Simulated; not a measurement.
# Photoemission of NH2 on graphene in every 14 sites

What would XPS and angle-resolved spectra of NH2 on graphene in every 14 sites look like?

Program: an electronic-structure code. Level of theory: DFT, PBEsol, plane-wave PAW, default files, scalar-relativistic. Results are calculated unless marked as measured.

Report form: the programs' logs are mostly left out.

## Step 1: Starting point

The cell holds 2 atoms: 2 C. Its edges and angles: a = 2.467 Å, b = 2.467 Å, c = 16.000 Å, α = 90.0°, β = 90.0°, γ = 120.0°. It derives from C. Vacuum lies along c.

## Step 2: The plain sheet

The plain sheet, as typed and not relaxed, is the reference.

File input.yaml:

```yaml
crystal:
  lattice:
    - [2.467, 0.0, 0.0]
    - [-1.2335, 2.1364846711, 0.0]
    - [0.0, 0.0, 16.0]
  atoms:
    - { symbol: C, position: [0.3333333333, 0.6666666667, 0.5] }
    - { symbol: C, position: [0.6666666667, 0.3333333333, 0.5] }
kpoints:
  mp_grid: { grid: [30, 30, 1] }
  band_path:
    path:
      - [0.3333333333333, 0.3333333333333, 0.0]
      - [0.0, 0.0, 0.0]
      - [0.5, 0.0, 0.0]
      - [0.3333333333333, 0.3333333333333, 0.0]
    npoints: 20
scf:
  occupations: { method: fermi_dirac, width: 0.03 }
  n_extra_bands: 8
hamiltonian:
  xc: pbesol
  pseudopotentials: { kind: paw }
output:
  forces: true
  write_potential: true
  volumetric_format: []
  efg: { contact_densities: true }
  dos:
    projected: true
    de: 0.05
    e_range: [-30, 12]
    method: { smearing: { sigma: 0.1, scheme: gaussian } }
  fatbands: true
```

On the command line:

```console
> dft run input.yaml --threads 8 --pin off --max-ram 12288MiB --backend cpu --events-out ev --progress --plain --runs-dir out
```

Elapsed: 2.2 s, on 8 threads of Arm Neoverse N1, shared host; peak memory 0.48 GiB.

This step gave:

| Item | Value |
| --- | --- |
| free energy | -493.3728 eV |
| energy at zero smearing | -493.3727 eV |
| Fermi energy | -1.971 eV |
| symmetry operations | 24 |
| zero of energy | Fermi level |
| share of occupied states in no projected shell | 0.006 of the occupied states in the window |
| DOS at the Fermi level | 0.0423 states/eV/cell |
| work function, upper face | 4.336 eV |
| work function, lower face | 4.336 eV |

Electronic bands along the path, in eV, zero at the Fermi level; # counts the bands kept:

| point | #1 | #2 | #3 | #4 | #5 | #6 |
| --- | --- | --- | --- | --- | --- | --- |
| K | -12.54 | -10.60 | 0.00 | 0.00 | 10.50 | 12.92 |
| halfway | -7.73 | -6.41 | -5.35 | 6.06 | 6.37 | 6.95 |
| Γ | -7.64 | -3.01 | -3.01 | 3.40 | 4.27 | 4.69 |
| halfway | -7.40 | -5.91 | -5.03 | 5.40 | 6.27 | 6.73 |
| M | -13.24 | -6.41 | -2.36 | 1.66 | 7.33 | 11.23 |
| halfway | -12.83 | -8.23 | -1.76 | 1.44 | 9.87 | 11.61 |
| K | -12.54 | -10.60 | 0.00 | 0.00 | 10.50 | 12.92 |

From the Fermi level. Planar mean, electrostatic potential against z:

z (Å), planar mean, electrostatic potential (eV) and a bar from the least value:
```
        0        4.3 ##############################
        1        4.3 ##############################
        2        4.3 ##############################
        3        4.3 ##############################
        4        4.3 ##############################
        5        4.3 ##############################
        6        4.3 ##############################
        7        1.9 ############################
        8      -28.3 
        9        1.9 ############################
       10        4.3 ##############################
       11        4.3 ##############################
       12        4.3 ##############################
       13        4.3 ##############################
       14        4.3 ##############################
       15        4.3 ##############################
```

Recipe: projected DOS times atomic cross section and asymmetry factor (unpolarised light, 54.7° from the beam), occupied states only, Fermi edge at 300 K, a Lorentzian width of 0.2 eV growing by 0.03 eV per eV of binding energy, and a resolution of 0.3 eV. Each atom is damped by exp[−depth/(λ cos θ)], θ = 30° from the normal, λ from the universal curve. Curves are cut 10 eV under the photon energy, above any shell that the free atom's threshold puts out of reach, or at the lower edge of the window: 11.2 eV at 21.2 eV, 21.2 eV at 150 eV, 21.2 eV at 900 eV, 21.2 eV at 1486.7 eV and 21.2 eV at 5414.7 eV. Matrix elements of the solid and inelastic losses aren't modelled, nor non-dipole terms, which matter above 3 keV.

Share of each shell in the spectrum's area (%), by photon energy:

| shell | 21.2 eV | 150 eV | 900 eV | 1486.7 eV | 5414.7 eV |
| --- | --- | --- | --- | --- | --- |
| C 2s | 1.5 | 51.3 | 85.3 | 90.5 | 97.2 |
| C 2p | 98.5 | 48.7 | 14.7 | 9.5 | 2.8 |

The DOS is smeared over a finite mesh, so a small value at the Fermi level depends on both. At the Fermi level the DOS is 0.04 states/eV a cell, a small value.

## Step 3: Relaxing the atoms

System of this step: H2C14N. The cell holds 17 atoms: 2 H, 1 N and 14 C. Its edges and angles: a = 6.527 Å, b = 6.527 Å, c = 16.398 Å, α = 90.0°, β = 90.0°, γ = 120.0°. It derives from C. How the cell was made: modified sheet; group set above the sheet; group: NH2. Vacuum lies along c.

The cut or typed positions aren't at rest, and spectra shift with geometry, so the relaxation comes first. A dipole correction cancels the field between unlike faces.

File input.yaml:

```yaml
crystal:
  lattice:
    - [6.1675, 2.1364846711, 0.0]
    - [-4.934, 4.2729693423, 0.0]
    - [0.0, 0.0, 16.398092539]
  atoms:
    - { symbol: H, position: [0.28550715, 0.195698052, 0.573121082], spin: 0.3 }
    - { symbol: H, position: [0.103592502, 0.286153675, 0.571654865], spin: 0.3 }
    - { symbol: "N", position: [0.194381552, 0.238885304, 0.538029376], spin: 0.3 }
    - { symbol: C, position: [0.190429613, 0.237654781, 0.446899235], spin: 0.3 }
    - { symbol: C, position: [0.095306867, 0.61459336, 0.429403451] }
    - { symbol: C, position: [0.95098511, 0.190719111, 0.428735737], spin: 0.3 }
    - { symbol: C, position: [0.332441033, 0.665232382, 0.428349369], spin: 0.3 }
    - { symbol: C, position: [0.810893974, 0.761973227, 0.428343677] }
    - { symbol: C, position: [0.239134724, 0.044764179, 0.428340144], spin: 0.3 }
    - { symbol: C, position: [0.521290105, 0.904414796, 0.428220025] }
    - { symbol: C, position: [0.61559904, 0.523345846, 0.428056406], spin: 0.3 }
    - { symbol: C, position: [0.050425385, 0.811780321, 0.427901027], spin: 0.3 }
    - { symbol: C, position: [0.664493142, 0.333685798, 0.427872954] }
    - { symbol: C, position: [0.902398033, 0.380223729, 0.427729271], spin: 0.3 }
    - { symbol: C, position: [0.480355619, 0.096480194, 0.427374868], spin: 0.3 }
    - { symbol: C, position: [0.38271049, 0.475641446, 0.427338494], spin: 0.3 }
    - { symbol: C, position: [0.75742679, 0.953851883, 0.426878918], spin: 0.3 }
magnetization:
  spin_polarized: true
kpoints:
  mp_grid: { grid: [6, 6, 1] }
scf:
  occupations: { method: fermi_dirac, width: 0.03 }
  n_extra_bands: 14
hamiltonian:
  xc: pbesol
  pseudopotentials: { kind: paw }
output:
  forces: true
  write_potential: true
  volumetric_format: []
efield:
  axis: 3
  dipole_correction: true
relax:
  f_tol: 0.03
  max_steps: 45
```

Elapsed: 4.2 min, on 8 threads; peak memory 1.9 GiB.

The steps of the relaxation:

| step | energy less that of the first step (eV) | largest force component (eV/Å) |
| --- | --- | --- |
| 1 | 0.0000 | 2.6665 |
| 2 | -0.4387 | 0.9850 |
| 3 | -0.5549 | 0.4328 |
| 4 | -0.6233 | 1.3143 |
| 5 | -0.7254 | 0.5132 |
| 6 | -0.7551 | 0.2165 |
| 7 | -0.7578 | 0.0715 |
| 8 | -0.7587 | 0.0174 |

The atoms that moved most (Å):

| atom | dx | dy | dz | length |
| --- | --- | --- | --- | --- |
| H1 | 0.032 | 0.377 | -0.093 | 0.390 |
| H2 | -0.048 | 0.380 | -0.067 | 0.389 |
| N3 | -0.017 | -0.123 | 0.143 | 0.189 |
| C4 | 0.000 | -0.048 | 0.127 | 0.135 |
| C10 | 0.016 | -0.041 | -0.079 | 0.090 |
| C15 | -0.021 | -0.068 | -0.019 | 0.074 |
| C6 | -0.012 | -0.061 | 0.036 | 0.072 |
| C9 | 0.005 | -0.053 | 0.041 | 0.067 |

This step gave:

* free energy: -3862.1582 eV
* energy at zero smearing: -3862.1564 eV
* smearing term TS: 0.003642 eV
* Fermi energy: -1.832 eV
* magnetization: 0.9332 μB
* absolute magnetization: 1.328 μB
* symmetry operations: 1
* work function, upper face: 4.163 eV
* work function, lower face: 4.548 eV

The relaxation ends 45 meV an atom lower, with a largest force component of 0.017 eV/Å.

## Step 4: Bands, DOS and potential

The main run: bands along the zone's path, the projected DOS and the planar potential. The cell holds 7 small cells, so the bands are unfolded.

File input.yaml:

```yaml
crystal:
  lattice:
    - [6.1675, 2.1364846711, 0.0]
    - [-4.934, 4.2729693423, 0.0]
    - [0.0, 0.0, 16.398092539]
  atoms:
    - { symbol: H, position: [0.3397233725, 0.2569188244, 0.5674765768], spin: 0.3 }
    - { symbol: H, position: [0.1489023721, 0.3524878166, 0.5675438234], spin: 0.3 }
    - { symbol: "N", position: [0.1759451424, 0.219335185, 0.546728955], spin: 0.3 }
    - { symbol: C, position: [0.1840626095, 0.2297105304, 0.4546166992], spin: 0.3 }
    - { symbol: C, position: [0.0893565525, 0.6109662678, 0.4268045197] }
    - { symbol: C, position: [0.9414228536, 0.181268833, 0.4309401249], spin: 0.3 }
    - { symbol: C, position: [0.328063636, 0.6585784073, 0.4259550696], spin: 0.3 }
    - { symbol: C, position: [0.8035273907, 0.7542530446, 0.4273223549] }
    - { symbol: C, position: [0.2326648657, 0.0356864242, 0.4308549887], spin: 0.3 }
    - { symbol: C, position: [0.5176638939, 0.8966420936, 0.4234131394] }
    - { symbol: C, position: [0.6133658889, 0.5179378721, 0.4273346169], spin: 0.3 }
    - { symbol: C, position: [0.0430969226, 0.8011859185, 0.4275524464], spin: 0.3 }
    - { symbol: C, position: [0.6601848765, 0.3252238949, 0.426938966] }
    - { symbol: C, position: [0.8966855981, 0.3710822223, 0.4274336521], spin: 0.3 }
    - { symbol: C, position: [0.468821163, 0.0863257096, 0.4261954669], spin: 0.3 }
    - { symbol: C, position: [0.3779824036, 0.4721422708, 0.4306852955], spin: 0.3 }
    - { symbol: C, position: [0.7559015875, 0.9453527689, 0.4264522037], spin: 0.3 }
magnetization:
  spin_polarized: true
kpoints:
  mp_grid: { grid: [12, 12, 1] }
scf:
  occupations: { method: fermi_dirac, width: 0.03 }
  n_extra_bands: 14
hamiltonian:
  xc: pbesol
  pseudopotentials: { kind: paw }
output:
  forces: true
  write_potential: true
  volumetric_format: []
  efg: { contact_densities: true }
  dos:
    projected:
      site_lists:
        centre: [3, 2, 1, 0, 15, 5, 8]
        next_shell: [10, 11, 6, 13, 14, 16, 4, 12, 7]
        far: [9]
    de: 0.05
    e_range: [-30, 12]
    method: { smearing: { sigma: 0.15, scheme: gaussian } }
  eigenstates:
    kpoints:
      - [0.33333333, 0.33333333, 0.0]
      - [0.25, 0.3125, 0.0]
      - [0.16666667, 0.29166667, 0.0]
      - [0.08333333, 0.27083333, 0.0]
      - [0.0, 0.25, 0.0]
      - [-0.08333333, 0.22916667, 0.0]
      # [... 30 more points ...]
      - [0.375, 0.125, 0.0]
      - [0.35416667, 0.22916667, 0.0]
    e_range: [-10.0, 5.0]
    unfold: { supercell_matrix: [[3, 1, 0], [-1, 2, 0], [0, 0, 1]] }
efield:
  axis: 3
  dipole_correction: true
```

The job ended after 5.4 min (8 threads; peak memory 3.4 GiB; 43 min of CPU time).

Numbers from this step:

| Property | Result |
| --- | --- |
| free energy | -3862.1576 eV |
| energy at zero smearing | -3862.1558 eV |
| smearing term TS | 0.003678 eV |
| Fermi energy | -1.844 eV |
| magnetization | 0.9482 μB |
| absolute magnetization | 1.350 μB |
| share of occupied states in no projected shell | 0.0064 of the occupied states in the window |
| DOS at the Fermi level | 1.730 states/eV/cell |
| work function, upper face | 4.172 eV |
| work function, lower face | 4.560 eV |

A(k,E), total, spin up over k along the path and E. Zero: Fermi level.

Ten even steps from '0' (0.00 eV⁻¹) to '9' (2.13 eV⁻¹), each cell a mean:
```
000011014479998543000000000000
000120000442333410001100000000
000110000024553000000110000000
001200000000000000000110110000
012000000000000000000023223200
320000000000000000000000000123
100000000000000000000000000001
432100000000000000000001011244
000000000000000000000000000000
221000000000000000000000122222
012200000111111000000134311100
000110000026874100000100010000
000111000253124300002110000000
000011102531112541011100000000
000002124300000224421000000000
000000364100000042463100000000
000001443111111135103544200000
000013242221112212210011320000
000022311122122111211000032000
100133200111221111200000014011
000422000000000000110000001300
004121000000000000030000000220
```
Columns: k along the path (Å⁻¹) from 0 to 4.02; rows upwards: E (eV) from -9.7 to 4.7.

A(k,E), total, spin dn over k along the path and E. Zero: Fermi level.

Values in eV⁻¹, 12 rows by 16 columns, each cell a mean:
```
0.04 0.14 0.28 0.04 0.51 1.11 1.47 1.36 0.90 0.24 0.16 0.21 0.12 0.05 0.08 0.05
0.06 0.29 0.13 0.03 0.05 0.35 0.67 0.60 0.14 0.03 0.05 0.33 0.11 0.23 0.08 0.04
0.37 0.23 0.01 0.01 0.02 0.03 0.03 0.03 0.02 0.02 0.01 0.10 0.45 0.37 0.46 0.37
0.62 0.23 0.09 0.05 0.03 0.04 0.05 0.05 0.03 0.02 0.05 0.09 0.15 0.17 0.34 0.64
0.25 0.08 0.03 0.02 0.02 0.02 0.04 0.03 0.02 0.02 0.01 0.03 0.06 0.10 0.14 0.27
0.23 0.50 0.16 0.12 0.13 0.20 0.32 0.26 0.14 0.11 0.12 0.33 0.55 0.54 0.46 0.21
0.04 0.15 0.36 0.09 0.10 0.72 1.09 1.04 0.33 0.07 0.19 0.30 0.15 0.10 0.07 0.04
0.07 0.06 0.29 0.32 0.65 0.69 0.18 0.31 0.89 0.68 0.41 0.21 0.11 0.10 0.06 0.07
0.06 0.06 0.09 0.69 0.95 0.16 0.10 0.11 0.47 0.78 0.83 0.55 0.28 0.11 0.07 0.06
0.07 0.13 0.36 0.80 0.56 0.53 0.44 0.50 0.52 0.60 0.24 0.33 0.58 0.58 0.12 0.06
0.17 0.17 0.62 0.53 0.20 0.26 0.37 0.30 0.23 0.35 0.28 0.15 0.16 0.34 0.39 0.17
0.04 0.57 0.62 0.10 0.03 0.04 0.04 0.06 0.03 0.04 0.35 0.03 0.04 0.03 0.46 0.12
```
Columns: k along the path (Å⁻¹) from 0 to 4.02; rows upwards: E (eV) from -9.7 to 4.7.

Peaks of A(k,E) at the labelled points: for each region the eleven nearest the zero at most, each over 6 % of that point's highest, less those above the energy where the solved bands run out; weight and spread sum the levels within three half widths or 0.3 eV, so near peaks share levels. Peaks of the spectral function:

| point | weight on | E (eV) | A (1/eV) | weight near the peak | rms spread of levels (eV) |
| --- | --- | --- | --- | --- | --- |
| K | total | -6.04 | 0.292 | 0.143 | 0.1 |
| K | total | -5.98 | 0.29 | 0.143 | 0.1 |
| K | total | -4.52 | 0.333 | 0.168 | 0.116 |
| K | total | -1.88 | 0.703 | 0.263 | 0.058 |
| K | total | -1.36 | 1.278 | 0.692 | 0.102 |
| K | total | -1.18 | 1.472 | 0.692 | 0.102 |
| K | total | 0.02 | 3.114 | 0.919 | 0 |
| K | total | 0.44 | 3.14 | 0.921 | 0 |
| K | total | 1.18 | 2.193 | 0.967 | 0.076 |
| K | total | 1.3 | 2.027 | 0.967 | 0.076 |
| K | total | 4.44 | 0.278 | 0.111 | 0.103 |
| Γ | total | -7.92 | 2.105 | 0.902 | 0.071 |
| Γ | total | -7.08 | 2.122 | 0.84 | 0.07 |
| Γ | total | -6.24 | 1.386 | 0.52 | 0.051 |
| Γ | total | -4.02 | 0.846 | 0.39 | 0.118 |
| Γ | total | -3.7 | 0.543 | 0.239 | 0.165 |
| Γ | total | -2.66 | 8.49 | 3.057 | 0.041 |
| Γ | total | -1.8 | 1.043 | 0.364 | 0.054 |
| Γ | total | 3.18 | 5.445 | 1.75 | 0.021 |
| Γ | total | 4.14 | 6.491 | 2.136 | 0.053 |
| Γ | total | 4.54 | 6.415 | 1.99 | 0.048 |
| M | total | -3.58 | 0.731 | 0.331 | 0.075 |
| M | total | -3.46 | 0.759 | 0.331 | 0.075 |
| M | total | -1.96 | 2.431 | 1.507 | 0.153 |
| M | total | -1.8 | 2.246 | 1.239 | 0.11 |
| M | total | -0.2 | 0.631 | 0.18 | 0 |
| M | total | 0.24 | 0.667 | 0.192 | 0 |
| M | total | 1.78 | 2.446 | 1.293 | 0.106 |
| M | total | 1.98 | 2.462 | 1.286 | 0.103 |
| M | total | 3.48 | 0.789 | 0.355 | 0.074 |
| M | total | 3.6 | 0.765 | 0.355 | 0.074 |
| M | total | 4.42 | 0.273 | 0.096 | 0.055 |

The DOS has structure finer than the step of the table below, so its rows give means over 1 eV, whole bins alone (the curve runs from -21.5 to 6.38 eV). Peaks (eV: height): total -7.2: 6.37, -6.2: 8.37, 4.9: 7.28, 6.2: 7.87; C 2p -7.2: 4.77, -6.2: 7.20, -4.4: 5.69, -2.6: 3.49; N 2p -7.9: 1.15, -6.3: 0.620, -1.9: 2.61; C 2s -19.2: 2.35, -18.3: 2.89, -16.8: 2.68, -15.9: 1.89; H 1s -7.9: 0.422, 3.5: 0.427, 4.1: 0.440, 6.2: 0.377.

Table of DOS by E, zero at the Fermi level; means over each step; values in states/eV/cell:

| E (eV) | total | C 2p | N 2p | C 2s | H 1s | N 2s |
| --- | --- | --- | --- | --- | --- | --- |
| -21 | 0 | 0 | 0 | 0 | 0 | 0 |
| -20 | 0.333 | 0.0193 | 0.00541 | 0.254 | 0.0148 | 0.0349 |
| -19 | 1.87 | 0.262 | 0.0348 | 1.18 | 0.106 | 0.266 |
| -18 | 2.86 | 0.673 | 0.0190 | 1.74 | 0.101 | 0.278 |
| -17 | 2.60 | 0.832 | 0.0129 | 1.40 | 0.0883 | 0.229 |
| -16 | 2.36 | 0.902 | 0.0140 | 1.21 | 0.0588 | 0.139 |
| -15 | 2.39 | 1.03 | 0.0203 | 1.18 | 0.0433 | 0.0874 |
| -14 | 2.64 | 1.14 | 0.0345 | 1.33 | 0.0429 | 0.0704 |
| -13 | 1.86 | 1.09 | 0.0267 | 0.678 | 0.0194 | 0.0234 |
| -12 | 2.81 | 1.80 | 0.0428 | 0.897 | 0.0200 | 0.0160 |
| -11 | 2.19 | 1.43 | 0.0466 | 0.675 | 0.0163 | 0.00752 |
| -10 | 2.60 | 1.93 | 0.0780 | 0.538 | 0.0231 | 0.00406 |
| -9 | 2.99 | 2.23 | 0.203 | 0.465 | 0.0650 | 0.00290 |
| -8 | 4.80 | 3.15 | 0.864 | 0.414 | 0.313 | 0.00384 |
| -7 | 5.62 | 4.49 | 0.527 | 0.331 | 0.190 | 0.00965 |
| -6 | 6.88 | 6.04 | 0.389 | 0.219 | 0.153 | 0.00832 |
| -5 | 4.74 | 4.36 | 0.167 | 0.112 | 0.0599 | 0.0127 |
| -4 | 4.18 | 3.90 | 0.149 | 0.0544 | 0.0343 | 0.0161 |
| -3 | 3.44 | 3.27 | 0.104 | 0.0201 | 0.0123 | 0.0176 |
| -2 | 3.92 | 2.42 | 1.28 | 0.0281 | 0.0188 | 0.137 |
| -1 | 0.954 | 0.843 | 0.0951 | 0.00155 | 0.00205 | 0.00724 |
| 0 | 1.93 | 1.72 | 0.143 | 0.00549 | 0.00945 | 0.0211 |
| 1 | 0.494 | 0.471 | 0.00823 | 0.00118 | 0.00122 | 0.00163 |
| 2 | 2.22 | 2.10 | 0.0234 | 0.00859 | 0.00759 | 0.00481 |
| 3 | 2.52 | 1.86 | 0.0414 | 0.0130 | 0.139 | 0.0486 |
| 4 | 3.64 | 1.38 | 0.0761 | 0.0157 | 0.355 | 0.0974 |
| 5 | 6.59 | 1.83 | 0.135 | 0.0358 | 0.301 | 0.0563 |

Simulated valence spectra by photon energy, shown to 13 eV, since a deeper line would dwarf them at some energies; the 100 % can be that line's tail at the edge; this run's widths, added to any smearing of the DOS itself: Gaussian 0.15 eV, Lorentzian 0.1 eV plus 0.05 an eV of depth. The intensity by binding energy, zero at the Fermi level; values in % of the maximum within 13 eV:

| binding energy (eV) | 21.2 eV | 40.8 eV | 1253.6 eV | 1486.7 eV | 5950 eV |
| --- | --- | --- | --- | --- | --- |
| -1 | 1.22 | 1.39 | 1.54 | 1.50 | 1.28 |
| 0 | 17.2 | 17.9 | 9.64 | 8.89 | 5.56 |
| 1 | 12.5 | 13.1 | 8.07 | 7.50 | 4.88 |
| 2 | 68.0 | 81.5 | 70.6 | 67.1 | 51.5 |
| 3 | 49.5 | 48.5 | 23.8 | 21.7 | 12.1 |
| 4 | 60.1 | 58.9 | 30.9 | 28.3 | 16.7 |
| 5 | 69.4 | 68.2 | 39.9 | 37.0 | 23.8 |
| 6 | 95.2 | 94.6 | 58.8 | 54.8 | 36.3 |
| 7 | 76.8 | 79.4 | 65.0 | 61.9 | 47.2 |
| 8 | 66.1 | 72.5 | 70.7 | 67.9 | 54.5 |
| 9 | 40.9 | 44.8 | 65.7 | 64.5 | 58.5 |
| 10 | 31.2 | 36.0 | 70.1 | 69.4 | 66.1 |
| 11 | 17.2 | 30.3 | 81.6 | 81.5 | 80.5 |
| 12 | - | 33.1 | 99.9 | 99.9 | 99.9 |

Maxima picked by a test of local sharpness, so broad peaks and shoulders can be missing; peaks within 0.45 eV of a curve's cut are left out. Valence peaks, by row, the first 40 of 48 rows:

| photon energy (eV) | binding energy (eV) | height (% of the maximum within 13 eV) | main shell | its share (%) |
| --- | --- | --- | --- | --- |
| 21.2 | 6.2 | 100 | C 2p | 89.1 |
| 21.2 | 4.5 | 75.92 | C 2p | 93.72 |
| 21.2 | 3.35 | 58.39 | C 2p | 95.03 |
| 21.2 | 1.9 | 72.15 | C 2p | 51.49 |
| 21.2 | 0.2 | 33.52 | C 2p | 89.53 |
| 40.8 | 18.05 | 22.58 | C 2s | 49.63 |
| 40.8 | 16.7 | 26.17 | C 2p | 45.87 |
| 40.8 | 15.8 | 26.88 | C 2p | 51.11 |
| 40.8 | 14.2 | 29.18 | C 2p | 55.88 |
| 40.8 | 11.95 | 33.13 | C 2p | 72 |
| 40.8 | 7.25 | 80.82 | C 2p | 72.03 |
| 40.8 | 6.25 | 100 | C 2p | 83.95 |
| 40.8 | 4.5 | 74.4 | C 2p | 90.42 |
| 40.8 | 3.35 | 56.85 | C 2p | 92.2 |
| 40.8 | 1.9 | 87.72 | N 2p | 56.95 |
| 40.8 | 0.2 | 34.95 | C 2p | 84.82 |
| 1254 | 19.1 | 144.8 | C 2s | 71.77 |
| 1254 | 18.15 | 176.7 | C 2s | 74.85 |
| 1254 | 16.8 | 174.9 | C 2s | 75.43 |
| 1254 | 16 | 160.1 | C 2s | 78.63 |
| 1254 | 14.35 | 147.3 | C 2s | 84.84 |
| 1254 | 12.05 | 100 | C 2s | 87.04 |
| 1254 | 7.9 | 71 | C 2s | 60.5 |
| 1254 | 7.3 | 68.41 | C 2s | 56.35 |
| 1254 | 6.35 | 64.94 | C 2s | 44.34 |
| 1254 | 4.55 | 40.21 | C 2p | 55.18 |
| 1254 | 1.9 | 78.28 | N 2s | 47.53 |
| 1254 | 0.25 | 17.88 | C 2p | 51.2 |
| 1487 | 19.1 | 146.6 | C 2s | 71.68 |
| 1487 | 18.15 | 179 | C 2s | 74.84 |
| 1487 | 16.8 | 176.9 | C 2s | 75.51 |
| 1487 | 16 | 161.7 | C 2s | 78.81 |
| 1487 | 14.35 | 148.4 | C 2s | 85.23 |
| 1487 | 12.05 | 100 | C 2s | 88.1 |
| 1487 | 7.9 | 68.04 | C 2s | 63.91 |
| 1487 | 7.3 | 65.17 | C 2s | 59.88 |
| 1487 | 6.4 | 60.84 | C 2s | 48.55 |
| 1487 | 4.55 | 37.03 | C 2p | 51.67 |
| 1487 | 1.9 | 74.55 | N 2s | 51.08 |
| 1487 | 0.25 | 16.42 | C 2p | 47.98 |

(Continued in part 2 of 2.)

[Logs are printed without paths, hosts, clocks, repeated set-up lines and the standing remarks that a program may print on its own settings, such as how far it seeks lower states.]

[Hosts, paths, dates, database ids (printed as entryN), source tags and the programs' standing remarks are cut or masked in the printed files.]

[Maps of the electrostatic potential energy from the program leave out the sawtooth potential of an applied field or a dipole correction, so their vacuum need not be flat; work functions include it.]
